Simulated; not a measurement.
# Changing one interface of Cd/AlN/Cd, part 3 of 6

Aim: how does a layer inserted at one face change the conductance of Cd/AlN/Cd? Both electrodes are Cd hcp(0001); the barrier is AlN zinc blende(111) (whole bilayers). In the first transport cell, after relaxation, the nearest pair of electrode and barrier is Cd–N at 2.76 Å, at a slant, at the lower face and Cd–Al at 3.12 Å, at a slant, at the upper one. Added layers are forced onto the same net, whatever their own spacing. All share a net of side 3.071 Å, which strains the lower electrode by +1.4 % and the barrier by -1.3 %, against typed lattice constants near PBE's. The first steps treat the bulk electrodes alone.

PBE DFT, plane waves, PAW files (the session's first sound run).

So far. Step 3 (Relaxation, 14 atoms, spin none, start network): The largest force component on a free atom ends at 0.013 eV/Å. At one or more of this run's solves the program warned of density in the dipole ramp over its bound, where dipole, forces and levels can be off.

### 4. T(E) of the junction, inserted clean, atomic planes in the barrier 6

This step: PBE DFT, plane waves, PAW files; ballistic transmission by layer matching between semi-infinite leads.

System of this step: Cd/AlN/Cd. The cell holds 28 atoms: 22 Cd, 3 N and 3 Al. Its edges and angles: a = 3.071 Å, b = 3.071 Å, c = 82.122 Å, α = 90.0°, β = 90.0°, γ = 120.0°. Regions: left electrode, 11 atoms (11 Cd); barrier, 6 atoms (3 N and 3 Al); right electrode, 11 atoms (11 Cd). Vacuum lies along c.

The relaxed core is set between ideal electrode layers (this cell holds 6 atomic planes between the electrodes; where that differs from the relaxed slab, whole periods were copied in or cut out without a new relaxation), which the solver continues as semi-infinite leads. A wide energy window on a coarse mesh (12×12) shows where the Fermi level lies against the barrier's bands; the projected density of states shows how far the metals' states reach in.

The input, input.yaml:

```yaml
crystal:
  lattice:
    - [3.071, 0.0, 0.0]
    - [-1.5355, 2.659564015, 0.0]
    - [0.0, 0.0, 82.1220891909]
  atoms:
    - { symbol: Cd, position: [0.0, 0.0, 0.085238942] }
    - { symbol: Cd, position: [0.33333333, 0.66666667, 0.120576967] }
    - { symbol: Cd, position: [0.0, 0.0, 0.1559149919] }
    - { symbol: Cd, position: [0.33333333, 0.66666667, 0.1912530169] }
    - { symbol: Cd, position: [0.0, 0.0, 0.2265910419] }
    - { symbol: Cd, position: [0.33333333, 0.66666667, 0.2619290668] }
    - { symbol: Cd, position: [0.0, 0.0, 0.2972670918] }
    - { symbol: Cd, position: [0.33333333, 0.66666667, 0.3326051167] }
    - { symbol: Cd, position: [0.0, 0.0, 0.3679431417] }
    - { symbol: Cd, position: [0.33333333, 0.66666667, 0.4032811666] }
    - { symbol: Cd, position: [0.0, 0.0, 0.4380902723] }
    - { symbol: "N", position: [0.33333333, 0.66666667, 0.4638568436] }
    - { symbol: Al, position: [0.66666667, 0.33333333, 0.4712172544] }
    - { symbol: "N", position: [0.66666667, 0.33333333, 0.4948842731] }
    - { symbol: Al, position: [0.0, 0.0, 0.5022948852] }
    - { symbol: "N", position: [0.0, 0.0, 0.5259421085] }
    - { symbol: Al, position: [0.33333333, 0.66666667, 0.5337181547] }
    - { symbol: Cd, position: [0.66666667, 0.33333333, 0.5649396569] }
    - { symbol: Cd, position: [0.0, 0.0, 0.5967188334] }
    - { symbol: Cd, position: [0.66666667, 0.33333333, 0.6320568583] }
    - { symbol: Cd, position: [0.0, 0.0, 0.6673948833] }
    - { symbol: Cd, position: [0.66666667, 0.33333333, 0.7027329082] }
    - { symbol: Cd, position: [0.0, 0.0, 0.7380709332] }
    - { symbol: Cd, position: [0.66666667, 0.33333333, 0.7734089581] }
    - { symbol: Cd, position: [0.0, 0.0, 0.8087469831] }
    - { symbol: Cd, position: [0.66666667, 0.33333333, 0.8440850081] }
    - { symbol: Cd, position: [0.0, 0.0, 0.879423033] }
    - { symbol: Cd, position: [0.66666667, 0.33333333, 0.914761058] }
kpoints:
  mp_grid: { grid: [12, 12, 1] }
scf:
  occupations: { method: fermi_dirac, width: 0.1 }
  max_iter: 150
hamiltonian:
  xc: pbe
output:
  transmission:
    kmesh: [12, 12]
    e_range: [-2.5, 2.5]
    de: 0.1
    leads: [[4, 6], [22, 24]]
  dos: { projected: true, e_range: [-6, 5], de: 0.05 }
  write_potential: true
  write_density: true
  volumetric_format: npy
```

The run is started by

```sh
> dft run input.yaml --threads 4 --pin off --max-ram 10240MiB --backend cpu --events-out ev --progress --plain --runs-dir out
```

Numbers of over 12 decimals in the logs are rounded to 6 here.

The log of the run:

```text
[...]
Crystal: 28 atoms, lattice volume = 670.734 Å³
Basis set: ecut = 420 eV, 13043 PW (Γ)
Bands: 279, of which v1, the nominal top of the filled ones, is band 232 counted from 1 (231 counted from 0)
Symmetry: 6 space group operations
[...]
k-points: 19 of 144 (time reversal used)
[...]
SCF iter   1: F=—  HF=-184368.614250 eV  |F-HF|=—  |Δ(HF+E_count)|=         —  Δρ=4.25e-3  dr2=8.55e1  ethr=1.77e-3  ⟨swp⟩=5.6  Hψ=19278  notcnv=0  defer=257
[...]
SCF iter   8: F=-184368.342868 eV  HF=-184368.342868 eV  |F-HF|=6.24e-8  |Δ(HF+E_count)|=   4.69e-8  Δρ=1.49e-6  dr2=8.25e-8  ethr=2.16e-11  ⟨swp⟩=14.2  Hψ=23411  notcnv=0
SCF 1 converged in 8 iterations: F = -184368.342868 eV  dr2 = 8.25e-8
[...]
transmission: 125 of 1235 steps passed
transmission: 247 of 1235 steps passed
[...]
transmission: 1235 of 1235 steps passed
WARN: The output density's exchange-correlation potential varies sharply where the density is thin. Do not read a vacuum level from v_tot or v_xc, or from such a field of the output density. On a cell that repeats whose density bears no net charge and no dipole along the vacuum's axis use v_es (v_loc + v_h of the components); under efield.dipole_correction with no amplitude use v_es + v_field, which holds any externa [...]
SCF converged after 8 iterations
Free energy (F): -184368.342868 eV
[...]
Internal energy: -184368.094281 eV  (E = F + TS)
E sigma→0 (E₀):  -184368.218575 eV
Entropy (-TS):   -0.248587 eV (-8.878 meV/atom)
Fermi energy:    10.499484 eV
[...]
--- Band table (eV; the first three rows and the last of 19) ---
  k-point 0: bands = [... 228 lower, 8.1580, 8.4566, 8.4566, 8.6024, 8.8966, 9.0441, 9.0441, 9.5042, ... 43 higher]
  k-point 1: bands = [... 228 lower, 8.1768, 8.3456, 8.3871, 8.6978, 8.7953, 8.9878, 9.0942, 9.6692, ... 43 higher]
  k-point 2: bands = [... 228 lower, 8.0194, 8.2040, 8.6493, 8.8369, 8.9505, 9.2773, 9.5945, 10.1452, ... 43 higher]
  k-point 18: bands = [... 228 lower, 11.0175, 11.0862, 11.1295, 11.1403, 11.2376, 11.2531, 11.2974, 11.3839, ... 43 higher]
--- Transmission ---
  basis      : 73 plane waves across, 65 finite elements along
  points     : 19, standing for a mesh of 12 x 12
  energies   : 51 from -2.500000 to 2.500000 eV about the Fermi level, 0.100000 eV apart; the leads are filled to 0.000000 eV, and channels, transmission and decay are at 0.000000 eV
  crystal 0  : Cd2, at the sites [4, 6], period 5.8041 Å, over 29.02 Å; its Hamiltonian steps by up to 32.3 meV: too much for a lead, lay more layers or, if its atoms are ordered, name the step of that order
    offset         : up to 0.0000 Å between an atom of the period and one for which it stands
    channels       : 6.597222e-1 a spin
    conductance    : none, the energies end too early or step too widely for 300 K: set another output.transmission.e_range or a lower de, or, where they end at an eighth of basis.ecutwfc, a higher one
    slowest decay  : 0.0312 /Å at (0.4167, 0.0833)
[...]
channels       : 6.597222e-1 a spin
[...]
slowest decay  : 0.0375 /Å at (0.4167, 0.0000)
  junction   : crystal 0 to crystal 1, 20.06 to 59.16 Å
    transmission   : 7.200078e-3 a spin
[...]
```

It took 5.1 min on 4 threads of Intel Xeon at 2.50GHz (Skylake/Cascade Lake), shared host; peak memory 5.8 GiB.

The column dr2 measures how far the density is from self-consistency, as an energy; F and HF (Harris–Foulkes) agree once it is small.

Numbers from this step:

| Quantity | Value |
| --- | --- |
| free energy | -184368.3429 eV |
| Fermi energy | 10.50 eV |
| level to which the leads are filled | 0 eV from the Fermi level |
| transmission at the Fermi level (a spin, zone mean) | 0.007200 |
| channels of the lower lead | 0.6597 |
| channels of the upper lead | 0.6597 |
| potential step in the lower lead | 32.3 meV |
| potential step in the upper lead | 22.1 meV |

One spin. Transmission, zone mean against energy, zero at the Fermi level:

energy (eV), transmission, zone mean and a bar:
```
    -2.50      0.160 ##################
    -2.40      0.260 ##############################
    -2.30      0.165 ###################
    -2.20      0.089 ##########
    -2.00      0.073 ########
    -1.80      0.058 ######
    -1.60      0.054 ######
    -1.50      0.043 ####
    -1.30      0.028 ##
    -1.10      0.023 ##
    -0.90      0.018 #
    -0.80      0.015 #
    -0.60      0.011 
    -0.40      0.008 
    -0.30      0.007 
    -0.10      0.007 
     0.00      0.007 
     0.10      0.007 
     0.30      0.009 
     0.40      0.010 
     0.60      0.010 
     0.80      0.011 #
     0.90      0.014 #
     1.10      0.017 #
     1.30      0.013 #
     1.50      0.018 #
     1.60      0.021 ##
     1.80      0.021 ##
     2.00      0.031 ###
     2.20      0.048 #####
     2.30      0.061 ######
     2.50      0.086 #########
```

One spin. Table of open channels, zone mean by energy, zero at the Fermi level:

```csv
energy (eV),lower lead,upper lead
-2.50,0.715,0.715
-2.30,0.674,0.674
-2.00,0.694,0.694
-1.80,0.840,0.715
-1.50,0.757,0.715
-1.30,0.757,0.757
-1.10,0.799,0.799
-0.80,0.924,0.882
-0.60,0.590,0.590
-0.40,0.507,0.590
-0.10,0.618,0.618
0.00,0.660,0.660
0.10,0.826,0.826
0.40,1.01,0.993
0.60,0.840,0.924
0.80,0.965,0.965
1.10,1.10,1.10
1.30,1.13,1.05
1.50,1.13,1.13
1.80,1.19,1.19
2.00,1.24,1.24
2.30,1.36,1.36
2.50,1.19,1.19
```

Transmission over k1 and k2. At 0.0000 eV from the Fermi level.

Ten even steps from '0' (0.0000) to '9' (0.0883):
```
000000000110
000000000101
000000000011
000012100000
000025520000
200015951000
000002552000
000000121000
011000000000
010100000000
001100000000
200000200000
```
Columns: k1 (b1) from -0.5 to 0.417; rows upwards: k2 (b2) from -0.5 to 0.417.

Open channels of the lower lead over k1 and k2. At 0.0000 eV from the Fermi level.

Values, 12 rows by 12 columns:
```
0.00 0.00 0.00 0.00 0.00 0.00 0.00 0.00 0.00 1.00 1.00 0.00
1.00 0.00 0.00 1.00 1.00 1.00 0.00 0.00 1.00 1.00 2.00 1.00
1.00 0.00 1.00 1.00 1.00 1.00 1.00 1.00 0.00 1.00 1.00 1.00
1.00 0.00 1.00 1.00 1.00 1.00 1.00 1.00 1.00 0.00 1.00 0.00
0.00 0.00 1.00 1.00 1.00 1.00 1.00 1.00 1.00 1.00 0.00 0.00
2.00 0.00 0.00 1.00 1.00 1.00 1.00 1.00 1.00 1.00 0.00 0.00
0.00 0.00 0.00 1.00 1.00 1.00 1.00 1.00 1.00 1.00 1.00 0.00
1.00 0.00 1.00 0.00 1.00 1.00 1.00 1.00 1.00 1.00 1.00 0.00
1.00 1.00 1.00 1.00 0.00 1.00 1.00 1.00 1.00 1.00 1.00 0.00
1.00 1.00 2.00 1.00 1.00 0.00 0.00 1.00 1.00 1.00 0.00 0.00
0.00 0.00 1.00 1.00 0.00 0.00 0.00 0.00 0.00 0.00 0.00 0.00
2.00 0.00 1.00 1.00 1.00 0.00 2.00 0.00 1.00 1.00 1.00 0.00
```
Columns: k1 (b1) from -0.5 to 0.417; rows upwards: k2 (b2) from -0.5 to 0.417.

Projected DOS an atom over height of the atomic layer and energy from the Fermi level. Layers: Cd Cd Cd Cd Cd Cd Cd Cd Cd Cd Cd N Al N Al N Al Cd Cd Cd Cd Cd Cd Cd Cd Cd Cd Cd; projections on atoms miss part of the total, and the computed bands can run out at the top of the range; a column is the mean of 2 neighbouring layers, the last of those left over.

Ten even steps from '0' (0.02 states/eV) to '9' (0.90 states/eV), each cell a mean:
```
00000132200000
00000023200000
00000012200000
00000011200000
00000000100000
00000000100000
01000000110111
11111100111111
11111100111111
11111100111111
00001200200000
11111200111111
11111400111112
22221820122222
22222982122222
22222676222222
22222487222222
22222488222222
22222345222222
22222346222222
22121333122122
12111653111121
```
Columns: height of the atomic layer (Å) from 8.45 to 73.7 (not evenly spaced); rows upwards: energy from the Fermi level (eV) from -6 to 5.

At the Fermi level the transmission is 0.0072, as a zone mean for one spin on this coarse mesh. At the Fermi level the layers of this cell's barrier hold from 0.016 to 0.22 states an eV and atom. In the worse lead the potential repeats within 32 meV, which the program flags as too much for a lead, so G carries that doubt.

### 5. Conductance on a fine mesh, inserted clean, atomic planes in the barrier 6

The conductance needs T(E) within ten thermal energies of the Fermi level, on steps under 1.5 kT, and a finer mesh (30×30), since the current can rest on few wavevectors.

Changes to input.yaml since step 4:

```diff
@@ -43,9 +43,5 @@
   transmission:
-    kmesh: [12, 12]
-    e_range: [-2.5, 2.5]
-    de: 0.1
+    kmesh: [30, 30]
+    e_range: [-0.26, 0.27]
+    de: 0.0375
     leads: [[4, 6], [22, 24]]
-  dos: { projected: true, e_range: [-6, 5], de: 0.05 }
-  write_potential: true
-  write_density: true
-  volumetric_format: npy
```

The log of the run:

```text
[...]
Crystal: 28 atoms, lattice volume = 670.734 Å³
Basis set: ecut = 420 eV, 13043 PW (Γ)
Bands: 279, of which v1, the nominal top of the filled ones, is band 232 counted from 1 (231 counted from 0)
Symmetry: 6 space group operations
[...]
k-points: 19 of 144 (time reversal used)
[...]
SCF iter   1: F=—  HF=-184368.614250 eV  |F-HF|=—  |Δ(HF+E_count)|=         —  Δρ=4.25e-3  dr2=8.55e1  ethr=1.77e-3  ⟨swp⟩=5.6  Hψ=19278  notcnv=0  defer=257
[...]
SCF iter   8: F=-184368.342868 eV  HF=-184368.342868 eV  |F-HF|=6.24e-8  |Δ(HF+E_count)|=   4.69e-8  Δρ=1.49e-6  dr2=8.25e-8  ethr=2.16e-11  ⟨swp⟩=14.2  Hψ=23411  notcnv=0
SCF 1 converged in 8 iterations: F = -184368.342868 eV  dr2 = 8.25e-8
[...]
transmission: 601 of 5915 steps passed
transmission: 1186 of 5915 steps passed
[...]
transmission: 5915 of 5915 steps passed
SCF converged after 8 iterations
Free energy (F): -184368.342868 eV
[...]
Internal energy: -184368.094281 eV  (E = F + TS)
E sigma→0 (E₀):  -184368.218575 eV
Entropy (-TS):   -0.248587 eV (-8.878 meV/atom)
Fermi energy:    10.499484 eV
[...]
--- Band table (eV; the first three rows and the last of 19) ---
  k-point 0: bands = [... 228 lower, 8.1580, 8.4566, 8.4566, 8.6024, 8.8966, 9.0441, 9.0441, 9.5042, ... 43 higher]
  k-point 1: bands = [... 228 lower, 8.1768, 8.3456, 8.3871, 8.6978, 8.7953, 8.9878, 9.0942, 9.6692, ... 43 higher]
  k-point 2: bands = [... 228 lower, 8.0194, 8.2040, 8.6493, 8.8369, 8.9505, 9.2773, 9.5945, 10.1452, ... 43 higher]
  k-point 18: bands = [... 228 lower, 11.0175, 11.0862, 11.1295, 11.1403, 11.2376, 11.2531, 11.2974, 11.3839, ... 43 higher]
--- Transmission ---
  basis      : 73 plane waves across, 65 finite elements along
  points     : 91, standing for a mesh of 30 x 30
  filling    : by the input's occupations and mesh, since the crystals that have channels conduct as metals do. If one of these is a semiconductor, that mesh has misplaced its level
[...]
filled         : 87.4 meV over the level at which it is neutral
    channels       : 7.055556e-1 a spin
    conductance    : 6.7267e14 S/m² at 300 K; may be off by some 0.0 % by where its bands' edges are placed, 6.6 % from the k-mesh, 4.1 % from the distance to neutral
    slowest decay  : 0.0043 /Å at (0.2667, 0.0667)
[...]
filled         : 55.2 meV over the level at which it is neutral
    channels       : 6.988889e-1 a spin
[...]
slowest decay  : 0.0168 /Å at (0.4000, 0.0333)
  junction   : crystal 0 to crystal 1, 20.06 to 59.16 Å
    transmission   : 7.528566e-3 a spin
    conductance    : 6.6748e12 S/m² at 300 K (6.5092e12 on every other point, 6.6598e12 on every other energy)
    error estimate : 0.2 % from the energy spacing and 1.1 % from band edges of the leads and from resonances (wavevectors taken as independent; lower de), 8.0 % from the k-mesh, 21.5 % from the steps of its leads' Hamiltonians or their offsets (lay more layers), 2.1 % from the distance to neutral
    resistance     : 1.4832e-1 Ω µm² beyond half of each lead's own
```

Run time: 6.1 min. Hardware: 4 threads; peak memory 4.9 GiB; 22 min of CPU time.

Numbers from this step:

```
transmission at the Fermi level (a spin, zone mean) : 0.007529
channels of the lower lead                          : 0.7056
channels of the upper lead                          : 0.6989
ballistic conductance of the lower lead             : 6.73e14 S/m²
ballistic conductance of the upper lead             : 6.67e14 S/m²
junction conductance                                : 6.67e12 S/m²
error estimates by source, in the log's order       : 0.2, 1.1, 8, 21.5, 2.1 %
resistance-area product beyond the leads            : 0.1483 Ω um²
```

One spin. Transmission, zone mean against energy, zero at the Fermi level:

```csv
energy (eV),"transmission, zone mean"
-0.260,0.00784
-0.223,0.00744
-0.185,0.00718
-0.147,0.00683
-0.110,0.00689
-0.072,0.00674
-0.035,0.00694
0.003,0.00753
0.040,0.00663
0.077,0.00683
0.115,0.00702
0.152,0.00723
0.190,0.00743
0.228,0.00757
0.265,0.00802
```

One spin. Table of open channels, zone mean by energy, zero at the Fermi level:

```csv
energy (eV),lower lead,upper lead
-0.260,0.641,0.641
-0.223,0.651,0.641
-0.185,0.654,0.668
-0.147,0.639,0.681
-0.110,0.666,0.639
-0.072,0.686,0.666
-0.035,0.699,0.726
0.003,0.706,0.699
0.040,0.726,0.726
0.077,0.719,0.726
0.115,0.746,0.706
0.152,0.786,0.746
0.190,0.772,0.786
0.228,0.792,0.799
0.265,0.839,0.799
```

Transmission over k1 and k2. At 0.0025 eV from the Fermi level.

Ten even steps from '0' (0.0000) to '9' (0.0858), each cell a mean:
```
110000000000000111000000000001
000000000000000000000001110000
500000000000000000050001000000
000000000000000000000001000110
000000000000000000000000100100
000000000000000000000000010000
000000000111111110000000000000
500000000122333211000000005000
000000000123455532100000000000
100000000123578864211000000001
210000000113479986421100000001
120000000012347887532100000000
010000000001134566532100000000
500050000000012334332100000000
000000000000001112211100000000
000000000000000011111000000000
000101000000000000000000000000
000100010000000000000000000000
500000010005000000000000000000
000001110000000000000000000000
110000000000010000000000000000
220050000005002210050000005001
```
Columns: k1 (b1) from -0.5 to 0.467; rows upwards: k2 (b2) from -0.5 to 0.467.

G = 6.7e12 S/m² (1/G = 0.150 Ω µm²). The largest error estimate is 22 %, from the leads' potential steps. In the worse lead the potential repeats within 32 meV, which the program flags as too much for a lead, so G carries that doubt. By hand, Landauer's formula with T at one energy: G = (e²/h) ΣT / A = 3.874e-5 S × 0.0151 / 8.168 Å² = 7.1e12 S/m², with T summed over both spins. The printed value averages T over the Fermi window and is 0.93 times this.

(Part 3 of 6 ends here.)

[Logs are printed without paths, hosts, clocks, repeated set-up lines and the standing remarks that a program may print on its own settings, such as how far it seeks lower states.]

[Hosts, paths, dates, database ids (printed as entryN), source tags and the programs' standing remarks are cut or masked in the printed files.]
